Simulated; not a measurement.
# Simulated STM of Ag(331), part 2 of 2

Wanted: filled- and empty-state images of Ag(331).

Plane-wave DFT, PBE-D3(BJ), built-in PAW (the session's first sound run).

So far, work function, upper face (eV): step 2 (relaxing the slab) 4.28.

### 3. Images and spectra (continued)

Band density in the cb plane at fractional x = 0.106, with atoms of Ag within 0.2 Å of it.

Ten steps, logarithmic in the rise over the least value, from '0' (0.00 Å⁻³) to '9' (0.11 Å⁻³), each cell a mean:
```
01234565555555555555555555555555432100000000
01123455555555555555555555555554322100000000
00122344455555555555555555555544321100000000
00112334455555555555555555555544322100000000
00011234455555555555555556655544332110000000
00011234555555555555555555555555433210000000
00012344555555555555555555555555544321000000
00112345555555555555555555555556654321000000
00112345555554455555555555444566665421000000
00123445555554555555556665445688665431100000
01123455555544555555568976544677665431100000
01234555554445676655579986544555665421000000
01245665544456899755568875444555554321000000
12345666754457899755555555445555543221000000
12346769875456787655555554455555543210000000
12346668864445555555555544555555432210000000
11345666554455555555555544555555432110000000
```
Columns run along c (16.0 Å, from fractional 0.23 to 0.86 of the cell), rows up along b (6.5 Å). Atoms in or near the plane, at fractional coordinates: Ag at (0.33, 0.11), Ag at (0.44, 0.21), Ag at (0.55, 0.32).

By hand: a state at energy E under a flat barrier decays with κ = 0.512 √(barrier in eV) Å⁻¹. For the window at +0.1 V the mean barrier is 4.27 − (+0.05) = 4.22 eV, so κ = 1.05 Å⁻¹ for states at the zone centre; the fit gives 1.12 Å⁻¹. It is larger, as for states with momentum along the surface, which decay faster.

Over the biases and setpoints the corrugation runs from 0.32 to 0.83 Å.

### 4. The same run with other settings

A run with a changed input: it repeats the earlier run that gave the images with kpoints.mp_grid.grid from [22, 10, 1] to [5, 3, 1]; its output block differs too.

Contents of input.yaml:

```yaml
crystal:
  lattice:
    - [2.89206674, 0.0, 0.0]
    - [-1.44603337, 6.30311332, 0.0]
    - [0.0, 0.0, 25.4447931638]
  atoms:
    - { symbol: Ag, position: [0.05263158, 0.10526316, 0.3340565571] }
    - { symbol: Ag, position: [0.736842105, 0.47368421, 0.3709328777] }
    - { symbol: Ag, position: [0.42105263, 0.84210526, 0.4078091984] }
    - { symbol: Ag, position: [0.1057340403, 0.2114856501, 0.4449416156] }
    - { symbol: Ag, position: [0.7916351262, 0.5827463098, 0.4816247929] }
    - { symbol: Ag, position: [0.4753665298, 0.9502089155, 0.5183936312] }
    - { symbol: Ag, position: [0.1609660756, 0.3209005936, 0.5541417818] }
    - { symbol: Ag, position: [0.8477892249, 0.6944397489, 0.593192508] }
    - { symbol: Ag, position: [0.5284383409, 0.0557343564, 0.6297157627] }
    - { symbol: Ag, position: [0.2125470022, 0.4243083582, 0.6622505742] }
kpoints:
  mp_grid: { grid: [5, 3, 1] }
hamiltonian:
  xc: pbe
  dispersion: d3bj
scf:
  occupations: { method: fermi_dirac, width: 0.05 }
  convergence: { dr2_threshold: 1.0e-09 }
  n_extra_bands: 22
efield:
  axis: 3
  dipole_correction: true
  ramp_position: 0.97
  ramp_width: 0.06
output:
  band_densities: [{ e_range: [-0.5, 0] }, { e_range: [0, 0.5] }]
  write_potential: true
  write_density: true
  volumetric_format: npy
```

Run with:

```
$ dft run input.yaml --threads 4 --pin off --max-ram 6144MiB --backend cpu --events-out ev --progress --plain --runs-dir out
```

Elapsed: 20 s, on 4 threads of Arm Neoverse V1, shared host; peak memory 1.4 GiB; 74 s of CPU time.

```
                                    quantity   this run  earlier run  difference
              work function, upper face (eV)      4.361        4.274       0.087
              work function, lower face (eV)      4.338        4.252       0.085
               dipole along the normal (e·Å)  -0.002375    -0.002225     -1.5e-4
              decay constant at -0.5 V (Å⁻¹)      1.136        1.134      0.0017
corrugation at -0.5 V, setpoint from 3 Å (Å)     0.7409       0.7491     -0.0083
              decay constant at +0.5 V (Å⁻¹)      1.119        1.118      9.2e-4
corrugation at +0.5 V, setpoint from 3 Å (Å)     0.6446       0.6247       0.020
```

What moves beyond 0.01 in its unit (for the dipole 0.5 % and 5e-5 e·Å, for corrugations under 0.1 Å a tenth of their size): work function, upper face (+0.0867 eV), work function, lower face (+0.0852 eV), dipole along the normal (-0.00015 e·Å) and corrugation at +0.5 V, setpoint from 3 Å (+0.0198 Å).

The change shows in the results, which are not taken further.

### 5. Varying the input

Another changed input: it repeats the earlier run that gave the images with kpoints.mp_grid.shift to [0.5, 0.5, 0.0] and scf.algorithm to direct_min; its output block differs too.

Changes to input.yaml since step 4:

```diff
@@ -17,3 +17,3 @@
 kpoints:
-  mp_grid: { grid: [5, 3, 1] }
+  mp_grid: { grid: [22, 10, 1], shift: [0.5, 0.5, 0.0] }
 hamiltonian:
@@ -25,2 +25,3 @@
   n_extra_bands: 22
+  algorithm: direct_min
 efield:
```

Wall time 0.32 s (4 threads); peak memory 0.24 GiB.

The input was rejected at the start.

The program's message: “Error: memory limit exceeded: the `scf loop` phase needs 11.33 GiB against the run's memory maximum of 6.00 GiB; largest carriers: free-energy minimisation 8.87 GiB, wavefunctions 1.74 GiB, unmodelled …”

### 6. Outcome

```json
{
  "work function": "4.27 eV",
  "filled states, sample bias -0.1 V, setpoint the mean density at 3 Å": "corrugation 0.82 Å, highest over Ag",
  "filled states, sample bias -0.1 V, setpoint the mean density at 5 Å": "corrugation 0.52 Å, highest over Ag",
  "filled states, sample bias -0.5 V, setpoint the mean density at 3 Å": "corrugation 0.75 Å, highest over Ag",
  "filled states, sample bias -0.5 V, setpoint the mean density at 5 Å": "corrugation 0.45 Å, highest over Ag",
  "filled states, sample bias -1 V, setpoint the mean density at 3 Å": "corrugation 0.76 Å, highest over Ag",
  "filled states, sample bias -1 V, setpoint the mean density at 5 Å": "corrugation 0.42 Å, highest over Ag",
  "empty states, sample bias +0.1 V, setpoint the mean density at 3 Å": "corrugation 0.65 Å, highest over Ag",
  "empty states, sample bias +0.1 V, setpoint the mean density at 5 Å": "corrugation 0.32 Å, highest over Ag",
  "empty states, sample bias +0.5 V, setpoint the mean density at 3 Å": "corrugation 0.62 Å, highest over Ag",
  "empty states, sample bias +0.5 V, setpoint the mean density at 5 Å": "corrugation 0.36 Å, highest over Ag",
  "empty states, sample bias +1 V, setpoint the mean density at 3 Å": "corrugation 0.83 Å, highest over Ag",
  "empty states, sample bias +1 V, setpoint the mean density at 5 Å": "corrugation 0.45 Å, highest over Ag"
}
```

What this shows: The bright spots lie over Ag in the filled states and over Ag in the empty states, with corrugations from 0.32 to 0.83 Å. Between 3 and 5 Å the density falls as exp(−2κz) with κ from 0.99 to 1.15 Å⁻¹, so the current drops by a factor of 7.3 to 9.9 per ångström. On this stepped face the corrugation is mostly the profile of the step. Windows of 0.1 eV or less hold few states of the mesh, so their images are sensitive to sampling. The Tersoff-Hamann model takes an s-wave tip and leaves out forces between tip and sample. The in-plane cell was held at the value typed in, not relaxed. Spin-orbit coupling is left out, which matters for the bands of elements this heavy.

[Logs are printed without paths, hosts, clocks, repeated set-up lines and the standing remarks that a program may print on its own settings, such as how far it seeks lower states.]

[Hosts, paths, dates, database ids (printed as entryN), source tags and the programs' standing remarks are cut or masked in the printed files.]
